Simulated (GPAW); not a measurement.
# Work function of OH/Al(111) at several levels

How far do functional and basis move the work function of OH/Al(111)?

Calculated with GPAW 26.7.0; GPAW, PAW setups; slab in vacuum, relaxation, in the first sound run; inputs show where later runs differ.

### 1. The structure

The cell holds 6 atoms: 4 Al, 1 O and 1 H. Its edges and angles: a = 2.864 Å, b = 2.864 Å, c = 22.868 Å, α = 90.0°, β = 90.0°, γ = 60.0°. Vacuum lies along c.

### 2. Relaxing the atoms

The atoms are relaxed first, since the surface dipole, and with it the work function, follows the positions of the outer layers. The lowest 2 atoms are held at bulk positions and keep their forces.

run.py reads:

```python
import json
import numpy as np
from ase import Atoms
from ase.constraints import FixAtoms
from ase.optimize import BFGS
from gpaw import GPAW, PW

slab = Atoms(
    ['Al', 'Al', 'Al', 'Al', 'O', 'H'],
    positions=[
        [0.00000, 0.00000, 7.00000],
        [1.43189, 0.82670, 9.33827],
        [2.86378, 1.65341, 11.67654],
        [0.00000, 0.00000, 14.01481],
        [2.86378, 1.65341, 14.88839],
        [2.86378, 1.65341, 15.86839]],
    cell=[[2.86378, 0.0, 0.0], [1.43189, 2.48011, 0.0], [0.0, 0.0, 22.86839]],
    pbc=[True, True, False])

slab.calc = GPAW(mode=PW(500), xc='PBE', kpts={'size': (13, 13, 1), 'gamma': True},
                 occupations={'name': 'fermi-dirac', 'width': 0.1}, nbands='200%',
                 convergence={'density': 1e-05}, maxiter=200,
                 poissonsolver={'dipolelayer': 'xy'},
                 symmetry={'tolerance': 1e-3, 'extra_ids': [1, 1, 0, 0, 0, 0]}, txt='slab.txt')
result = {}
slab.set_constraint(FixAtoms([0, 1]))
path = []
opt = BFGS(slab, maxstep=0.2)
opt.attach(lambda: path.append((slab.get_potential_energy(), slab.positions.tolist(), slab.get_forces().tolist())))
result['relaxed'] = bool(opt.run(fmax=0.03, steps=40))
result['path'] = path
energy = slab.get_potential_energy()
fermi = slab.calc.get_fermi_level()
v = slab.calc.get_electrostatic_potential().mean((0, 1)) - fermi
n = slab.calc.get_pseudo_density().mean((0, 1))
L = slab.cell[2, 2]
z = np.arange(len(v)) * L / len(v)
low, high = slab.positions[:, 2].min(), slab.positions[:, 2].max()
below, above = np.interp([low - 4.8, high + 4.8], z, v)
slopes = [np.interp(x, z, np.gradient(v, z)) for x in (low - 4.8, high + 4.8)]
eps = np.array([[slab.calc.get_eigenvalues(k, s) for k in range(len(slab.calc.get_ibz_k_points()))]
                for s in range(slab.calc.get_number_of_spins())]) - fermi
top, bottom = eps[eps < 0].max(), eps[eps > 0].min()
dipole = slab.get_dipole_moment()[2]
print(f'energy {energy:.4f} eV, Fermi level {fermi:.4f} eV, dipole {dipole:.5f} e A')
print(f'potential 4.8 A off the faces, from the Fermi level: lower {below:.4f} eV, upper {above:.4f} eV')
print(f'slope of the potential there: lower {slopes[0]:.5f}, upper {slopes[1]:.5f} eV/A')
print(f'nearest levels on the mesh: {top:.4f} and {bottom:.4f} eV')
print('magnetic moment', round(slab.get_magnetic_moment(), 3))
result.update(energy=energy, fermi=fermi, dipole=dipole, below=below, above=above, slopes=slopes, edges=[top, bottom],
              z=z.tolist(), v=v.tolist(), n=n.tolist(), positions=slab.positions.tolist(),
              forces=slab.get_forces(apply_constraint=False).tolist(), moments=slab.get_magnetic_moments().tolist())
json.dump(result, open('result.json', 'w'))
```

Launch:

```sh
OMP_NUM_THREADS=1 OPENBLAS_NUM_THREADS=1 python run.py
```

What it wrote:

```text
Step          Energy          fmax
BFGS:    0      -24.793892        4.360873
BFGS:    1      -25.137361        3.091959
BFGS:    2      -25.501342        0.649760
BFGS:    3      -25.508777        0.570033
BFGS:    4      -25.539402        0.135730
BFGS:    5      -25.539884        0.064626
BFGS:    6      -25.540138        0.067334
BFGS:    7      -25.541149        0.097014
BFGS:    8      -25.542879        0.128912
BFGS:    9      -25.545712        0.176375
BFGS:   10      -25.549326        0.129824
BFGS:   11      -25.544822        0.061060
BFGS:   12      -25.554725        0.028949
energy -25.5238 eV, Fermi level 1.7713 eV, dipole 0.06374 e A
potential 4.8 A off the faces, from the Fermi level: lower 4.1433 eV, upper 2.4955 eV
slope of the potential there: lower -0.00232, upper 0.00572 eV/A
nearest levels on the mesh: -0.0030 and 0.0151 eV
magnetic moment 0.0
```

Elapsed: 8.2 min, on 1 thread of Arm Neoverse V1, shared host; peak memory 0.22 GiB.

Relaxation path:

| step | energy less that of the first step (eV) | largest force (eV/Å) |
| --- | --- | --- |
| 1 | 0.0000 | 4.3609 |
| 2 | -0.3419 | 3.0920 |
| 3 | -0.7050 | 0.6498 |
| 4 | -0.7125 | 0.5700 |
| 5 | -0.7442 | 0.1357 |
| 6 | -0.7448 | 0.0646 |
| 7 | -0.7451 | 0.0673 |
| 8 | -0.7463 | 0.0970 |
| 9 | -0.7481 | 0.1289 |
| 10 | -0.7512 | 0.1764 |
| 11 | -0.7554 | 0.1298 |
| 12 | -0.7552 | 0.0611 |
| 13 | -0.7631 | 0.0289 |

The atoms that moved most (Å):

| atom | dx | dy | dz | length |
| --- | --- | --- | --- | --- |
| H6 | 0.000 | 0.000 | 0.367 | 0.367 |
| O5 | 0.000 | 0.000 | 0.350 | 0.350 |
| Al3 | 0.000 | 0.000 | 0.015 | 0.015 |
| Al4 | 0.000 | 0.000 | -0.007 | 0.007 |

The relaxed structure:

```
Al O H
1.0
     2.86378    0.00000    0.00000
     1.43189    2.48011    0.00000
     0.00000    0.00000   22.86839
Al O H
4 1 1
Direct
  0.00000 0.00000 0.30610
  0.33333 0.33333 0.40835
  0.66666 0.66667 0.51123
  0.00000 0.00000 0.61253
  0.66666 0.66667 0.66636
  0.66666 0.66667 0.70993
```

This step gave:

```yaml
dipole_along_the_normal: 0.06374 e·Å
levels_nearest_the_fermi_level_on_the_mesh: -0.003013, 0.01512 eV from the Fermi level
upper_work_function: 2.496 eV
lower_work_function: 4.143 eV
```

Electrostatic potential energy of an electron (without an applied field's), less the Fermi level, planar mean against z:

z (Å), electrostatic potential energy of an electron (without an applied field's), less the Fermi level, planar mean (eV) and a bar from the least value:
```
      0.0        3.3 #############################
      0.5        4.1 ##############################
      1.0        4.1 ##############################
      1.5        4.1 ##############################
      2.0        4.1 ##############################
      2.5        4.1 ##############################
      3.0        4.1 ##############################
      3.5        4.1 ##############################
      4.0        4.1 ##############################
      4.5        4.0 ##############################
      5.0        3.8 #############################
      5.5        2.9 ############################
      6.0        0.0 ########################
      6.5       -7.7 #############
      7.0      -15.8 ##
      7.5       -7.7 #############
      8.0       -0.9 #######################
      8.5       -2.2 #####################
      9.0      -11.3 ########
      9.5      -14.6 ###
     10.0       -4.6 ##################
     10.5       -0.4 ########################
     11.0       -4.2 ##################
     11.5      -14.1 ####
     12.0      -11.9 #######
     12.5       -2.6 #####################
     13.0       -0.9 #######################
     13.5       -7.9 #############
     14.0      -17.1 
     14.5      -10.0 ##########
     15.0       -9.9 ##########
     15.5       -7.2 ##############
     16.0       -1.3 ######################
     16.5       -1.0 #######################
     17.0        0.9 #########################
     17.5        1.7 ###########################
     18.0        2.1 ###########################
     18.5        2.3 ###########################
     19.0        2.4 ############################
     19.5        2.5 ############################
     20.0        2.5 ############################
     20.5        2.5 ############################
     21.0        2.5 ############################
     21.5        2.5 ############################
     22.0        2.5 ############################
     22.5        2.6 ############################
```

Table of pseudo valence density, planar mean by z:

| z (Å) | pseudo valence density, planar mean (e/Å³) |
| --- | --- |
| 3 | 8.7e-5 |
| 4 | 0.00104 |
| 5 | 0.0129 |
| 6 | 0.106 |
| 7 | 0.148 |
| 8 | 0.178 |
| 9 | 0.186 |
| 10 | 0.194 |
| 11 | 0.193 |
| 12 | 0.182 |
| 13 | 0.193 |
| 14 | 0.142 |
| 15 | 0.870 |
| 16 | 0.251 |
| 17 | 0.0214 |
| 18 | 0.00416 |
| 19 | 0.00117 |
| 20 | 2.9e-4 |
| 21 | 6.4e-5 |

The relaxation lowered the energy of the cell by 0.763 eV (energies extrapolated to zero smearing; the optimiser's log prints free energies). The largest force left on a free atom is 0.029 eV/Å.

### 3. Plane waves, PBE

With the geometry fixed, the planar mean of the potential gives the vacuum level on each side.

This step: GPAW, PAW setups; slab in vacuum (GPAW 26.7.0).

Edit run.py of step 2 so:

```diff
@@ -3,4 +3,2 @@
 from ase import Atoms
-from ase.constraints import FixAtoms
-from ase.optimize import BFGS
 from gpaw import GPAW, PW
@@ -12,6 +10,6 @@
         [1.43189, 0.82670, 9.33827],
-        [2.86378, 1.65341, 11.67654],
-        [0.00000, 0.00000, 14.01481],
-        [2.86378, 1.65341, 14.88839],
-        [2.86378, 1.65341, 15.86839]],
+        [2.86378, 1.65341, 11.69108],
+        [-0.00000, 0.00000, 14.00762],
+        [2.86378, 1.65341, 15.23855],
+        [2.86378, 1.65341, 16.23496]],
     cell=[[2.86378, 0.0, 0.0], [1.43189, 2.48011, 0.0], [0.0, 0.0, 22.86839]],
@@ -23,10 +21,4 @@
                  poissonsolver={'dipolelayer': 'xy'},
-                 symmetry={'tolerance': 1e-3, 'extra_ids': [1, 1, 0, 0, 0, 0]}, txt='slab.txt')
+                 symmetry={'tolerance': 1e-3}, txt='slab.txt')
 result = {}
-slab.set_constraint(FixAtoms([0, 1]))
-path = []
-opt = BFGS(slab, maxstep=0.2)
-opt.attach(lambda: path.append((slab.get_potential_energy(), slab.positions.tolist(), slab.get_forces().tolist())))
-result['relaxed'] = bool(opt.run(fmax=0.03, steps=40))
-result['path'] = path
 energy = slab.get_potential_energy()
```

What it wrote:

```text
energy -25.5238 eV, Fermi level 1.7713 eV, dipole 0.06374 e A
potential 4.8 A off the faces, from the Fermi level: lower 4.1433 eV, upper 2.4954 eV
slope of the potential there: lower -0.00232, upper 0.00573 eV/A
nearest levels on the mesh: -0.0030 and 0.0151 eV
magnetic moment 0.0
```

It took 48 s on 1 thread; peak memory 0.21 GiB.

This step gave:

```yaml
levels_nearest_the_fermi_level_on_the_mesh: -0.003012, 0.01512 eV from the Fermi level
upper_work_function: 2.495 eV
```

The electrostatic potential energy of an electron (without an applied field's), less the Fermi level, planar mean oscillates, so the rows of the table below give means over windows of 1 Å about each position, cut where the curve ends. Its maxima inside the range that stand out by 2 % of the span (Å: eV): 0.5: 4.15, 8.2: -0.476, 10.5: -0.383, 12.9: -0.471, 14.8: -7.25, 15.9: -1.16. Its minima: 7.0: -15.8, 9.3: -15.9, 11.7: -15.9, 14.0: -17.1, 15.2: -13.3, 16.2: -2.28.

Electrostatic potential energy of an electron (without an applied field's), less the Fermi level, planar mean against z; means over each step:

z (Å), electrostatic potential energy of an electron (without an applied field's), less the Fermi level, planar mean (eV) and a bar from the least value:
```
        0        3.8 #############################
        1        4.1 ##############################
        2        4.1 ##############################
        3        4.1 ##############################
        4        4.1 ##############################
        5        3.7 #############################
        6       -0.8 ######################
        7      -12.6 ##
        8       -2.3 ###################
        9      -10.4 ######
       10       -5.8 #############
       11       -5.3 ##############
       12      -10.7 #####
       13       -2.4 ###################
       14      -13.8 
       15       -9.8 #######
       16       -2.3 ###################
       17        0.7 ########################
       18        2.1 ##########################
       19        2.4 ###########################
       20        2.5 ###########################
       21        2.5 ###########################
       22        2.5 ###########################
```

The pseudo valence density, planar mean by z:

(Unchanged from step 2.)

Force by atom:

| atom | x (eV/Å) | y (eV/Å) | z (eV/Å) | size |
| --- | --- | --- | --- | --- |
| Al1 | 0.0000 | 0.0000 | -0.0665 | 0.0665 |
| Al2 | 0.0000 | 0.0000 | 0.0983 | 0.0983 |
| Al3 | 0.0000 | 0.0000 | -0.0030 | 0.0030 |
| Al4 | 0.0000 | 0.0000 | 0.0048 | 0.0048 |
| O5 | 0.0000 | 0.0000 | -0.0289 | 0.0289 |
| H6 | 0.0000 | 0.0000 | -0.0198 | 0.0198 |

The potential is flat to 0.006 eV/Å where it is read, so the vacuum is wide enough.

### 4. Self-consistent run: xc = "LDA"

The same geometry under LDA, to see how far the functional moves the levels against the vacuum.

Edit run.py of step 3 so:

```diff
@@ -17,3 +17,3 @@
 
-slab.calc = GPAW(mode=PW(500), xc='PBE', kpts={'size': (13, 13, 1), 'gamma': True},
+slab.calc = GPAW(mode=PW(500), xc='LDA', kpts={'size': (13, 13, 1), 'gamma': True},
                  occupations={'name': 'fermi-dirac', 'width': 0.1}, nbands='200%',
```

What it wrote:

```text
energy -28.2041 eV, Fermi level 1.5555 eV, dipole 0.06067 e A
potential 4.8 A off the faces, from the Fermi level: lower 4.3103 eV, upper 2.7411 eV
slope of the potential there: lower -0.00225, upper 0.00396 eV/A
nearest levels on the mesh: -0.1250 and 0.0050 eV
magnetic moment 0.0
```

It took 42 s on 1 thread; peak memory 0.21 GiB.

Numbers from this step:

| Item | Value |
| --- | --- |
| dipole along the normal | 0.06067 e·Å |
| levels nearest the Fermi level on the mesh | -0.1250, 0.004971 eV from the Fermi level |
| upper work function | 2.741 eV |
| lower work function | 4.310 eV |

The electrostatic potential energy of an electron (without an applied field's), less the Fermi level, planar mean oscillates, so the rows of the table below give means over windows of 1 Å about each position, cut where the curve ends. Its maxima inside the range that stand out by 2 % of the span (Å: eV): 0.5: 4.31, 8.2: -0.309, 10.5: -0.221, 12.9: -0.300, 14.8: -6.95, 15.9: -0.905. Its minima: 7.0: -15.6, 9.3: -15.7, 11.7: -15.7, 14.0: -16.8, 15.2: -13.0, 16.2: -2.05.

Table of electrostatic potential energy of an electron (without an applied field's), less the Fermi level, planar mean by z; means over each step:

z (Å), electrostatic potential energy of an electron (without an applied field's), less the Fermi level, planar mean (eV) and a bar from the least value:
```
        0        4.0 ##############################
        1        4.3 ##############################
        2        4.3 ##############################
        3        4.3 ##############################
        4        4.3 ##############################
        5        3.8 #############################
        6       -0.7 ######################
        7      -12.4 ##
        8       -2.1 ###################
        9      -10.2 ######
       10       -5.6 #############
       11       -5.1 ##############
       12      -10.5 #####
       13       -2.2 ###################
       14      -13.5 
       15       -9.5 #######
       16       -2.1 ###################
       17        1.0 ########################
       18        2.3 ###########################
       19        2.7 ###########################
       20        2.7 ###########################
       21        2.7 ###########################
       22        2.7 ###########################
```

Pseudo valence density, planar mean against z:

| z (Å) | pseudo valence density, planar mean (e/Å³) |
| --- | --- |
| 3 | 8.7e-5 |
| 4 | 0.00108 |
| 5 | 0.0131 |
| 6 | 0.105 |
| 7 | 0.147 |
| 8 | 0.176 |
| 9 | 0.188 |
| 10 | 0.194 |
| 11 | 0.193 |
| 12 | 0.183 |
| 13 | 0.191 |
| 14 | 0.142 |
| 15 | 0.867 |
| 16 | 0.250 |
| 17 | 0.0219 |
| 18 | 0.00423 |
| 19 | 0.00110 |
| 20 | 2.5e-4 |
| 21 | 5.0e-5 |

Force by atom:

| atom | x (eV/Å) | y (eV/Å) | z (eV/Å) | size |
| --- | --- | --- | --- | --- |
| Al1 | 0.000 | 0.000 | 0.078 | 0.078 |
| Al2 | 0.000 | 0.000 | 0.092 | 0.092 |
| Al3 | 0.000 | 0.000 | 0.012 | 0.012 |
| Al4 | 0.000 | 0.000 | 0.360 | 0.360 |
| O5 | 0.000 | 0.000 | -0.658 | 0.658 |
| H6 | 0.000 | 0.000 | 0.109 | 0.109 |

The upper face's work function is 2.741 eV, against 2.495 eV in the first plane-wave PBE run at this geometry.

### 5. Self-consistent run: xc = "vdW-DF2"

The same geometry under vdW-DF2, to see how far the functional moves the levels against the vacuum (the van der Waals functionals take revPBE setups).

Edit run.py of step 4 so:

```diff
@@ -17,3 +17,3 @@
 
-slab.calc = GPAW(mode=PW(500), xc='LDA', kpts={'size': (13, 13, 1), 'gamma': True},
+slab.calc = GPAW(mode=PW(500), xc='vdW-DF2', kpts={'size': (13, 13, 1), 'gamma': True},
                  occupations={'name': 'fermi-dirac', 'width': 0.1}, nbands='200%',
```

What it wrote:

```text
energy -122.7458 eV, Fermi level 1.5246 eV, dipole 0.04283 e A
potential 4.8 A off the faces, from the Fermi level: lower 4.3069 eV, upper 3.1886 eV
slope of the potential there: lower -0.00365, upper 0.01220 eV/A
nearest levels on the mesh: -0.0015 and 0.0169 eV
magnetic moment 0.0
```

It took 1.7 min on 1 thread; peak memory 0.35 GiB.

Numbers from this step:

| Property | Result |
| --- | --- |
| dipole along the normal | 0.04283 e·Å |
| levels nearest the Fermi level on the mesh | -0.001512, 0.01686 eV from the Fermi level |
| upper work function | 3.189 eV |
| lower work function | 4.307 eV |

Electrostatic potential energy of an electron (without an applied field's), less the Fermi level, planar mean against z:

| z (Å) | electrostatic potential energy of an electron (without an applied field's), less the Fermi level, planar mean (eV) |
| --- | --- |
| 0.0 | 3.75 |
| 0.5 | 4.31 |
| 1.0 | 4.31 |
| 1.5 | 4.31 |
| 2.0 | 4.31 |
| 2.5 | 4.31 |
| 3.0 | 4.30 |
| 3.5 | 4.29 |
| 4.0 | 4.26 |
| 4.5 | 4.15 |
| 5.0 | 3.84 |
| 5.5 | 2.87 |
| 6.0 | 0.00154 |
| 6.5 | -7.53 |
| 7.0 | -15.7 |
| 7.5 | -7.70 |
| 8.0 | -0.989 |
| 8.5 | -2.27 |
| 9.0 | -11.2 |
| 9.5 | -14.6 |
| 10.0 | -4.62 |
| 10.5 | -0.441 |
| 11.0 | -4.16 |
| 11.5 | -14.1 |
| 12.0 | -11.9 |
| 12.5 | -2.59 |
| 13.0 | -0.910 |
| 13.5 | -7.88 |
| 14.0 | -17.1 |
| 14.5 | -10.1 |
| 15.0 | -9.68 |
| 15.5 | -6.86 |
| 16.0 | -0.970 |
| 16.5 | -0.529 |
| 17.0 | 1.45 |
| 17.5 | 2.28 |
| 18.0 | 2.70 |
| 18.5 | 2.93 |
| 19.0 | 3.05 |
| 19.5 | 3.12 |
| 20.0 | 3.16 |
| 20.5 | 3.18 |
| 21.0 | 3.19 |
| 21.5 | 3.19 |
| 22.0 | 3.19 |
| 22.5 | 3.25 |

The upper face's work function is 3.189 eV, against 2.495 eV in the first plane-wave PBE run at this geometry.

### 6. Self-consistent run: xc = "revPBE"

The same geometry under revPBE, to see how far the functional moves the levels against the vacuum.

Edit run.py of step 5 so:

```diff
@@ -17,3 +17,3 @@
 
-slab.calc = GPAW(mode=PW(500), xc='vdW-DF2', kpts={'size': (13, 13, 1), 'gamma': True},
+slab.calc = GPAW(mode=PW(500), xc='revPBE', kpts={'size': (13, 13, 1), 'gamma': True},
                  occupations={'name': 'fermi-dirac', 'width': 0.1}, nbands='200%',
```

What it wrote:

```text
energy -24.2354 eV, Fermi level 1.8718 eV, dipole 0.06598 e A
potential 4.8 A off the faces, from the Fermi level: lower 4.0699 eV, upper 2.3643 eV
slope of the potential there: lower -0.00241, upper 0.00729 eV/A
nearest levels on the mesh: -0.0134 and 0.0126 eV
magnetic moment 0.0
```

It took 48 s on 1 thread; peak memory 0.21 GiB.

This step gave:

```
dipole along the normal                    : 0.06598 e·Å
levels nearest the Fermi level on the mesh : -0.01343, 0.01263 eV from the Fermi level
upper work function                        : 2.364 eV
lower work function                        : 4.070 eV
```

Table of electrostatic potential energy of an electron (without an applied field's), less the Fermi level, planar mean by z:

| z (Å) | electrostatic potential energy of an electron (without an applied field's), less the Fermi level, planar mean (eV) |
| --- | --- |
| 0.0 | 3.22 |
| 0.5 | 4.07 |
| 1.0 | 4.07 |
| 1.5 | 4.07 |
| 2.0 | 4.07 |
| 2.5 | 4.07 |
| 3.0 | 4.07 |
| 3.5 | 4.06 |
| 4.0 | 4.04 |
| 4.5 | 3.96 |
| 5.0 | 3.70 |
| 5.5 | 2.80 |
| 6.0 | -0.0847 |
| 6.5 | -7.74 |
| 7.0 | -15.9 |
| 7.5 | -7.82 |
| 8.0 | -1.00 |
| 8.5 | -2.31 |
| 9.0 | -11.4 |
| 9.5 | -14.7 |
| 10.0 | -4.70 |
| 10.5 | -0.452 |
| 11.0 | -4.24 |
| 11.5 | -14.2 |
| 12.0 | -12.0 |
| 12.5 | -2.64 |
| 13.0 | -0.945 |
| 13.5 | -7.96 |
| 14.0 | -17.2 |
| 14.5 | -10.2 |
| 15.0 | -10.0 |
| 15.5 | -7.29 |
| 16.0 | -1.48 |
| 16.5 | -1.19 |
| 17.0 | 0.713 |
| 17.5 | 1.51 |
| 18.0 | 1.92 |
| 18.5 | 2.14 |
| 19.0 | 2.26 |
| 19.5 | 2.32 |
| 20.0 | 2.34 |
| 20.5 | 2.36 |
| 21.0 | 2.36 |
| 21.5 | 2.37 |
| 22.0 | 2.37 |
| 22.5 | 2.45 |

The upper face's work function is 2.364 eV, against 2.495 eV in the first plane-wave PBE run at this geometry.

[end of part 1 of 2]

[Logs are printed without paths, hosts, clocks, repeated set-up lines and the standing remarks that a program may print on its own settings, such as how far it seeks lower states.]

[Hosts, paths, dates, database ids (printed as entryN), source tags and the programs' standing remarks are cut or masked in the printed files.]
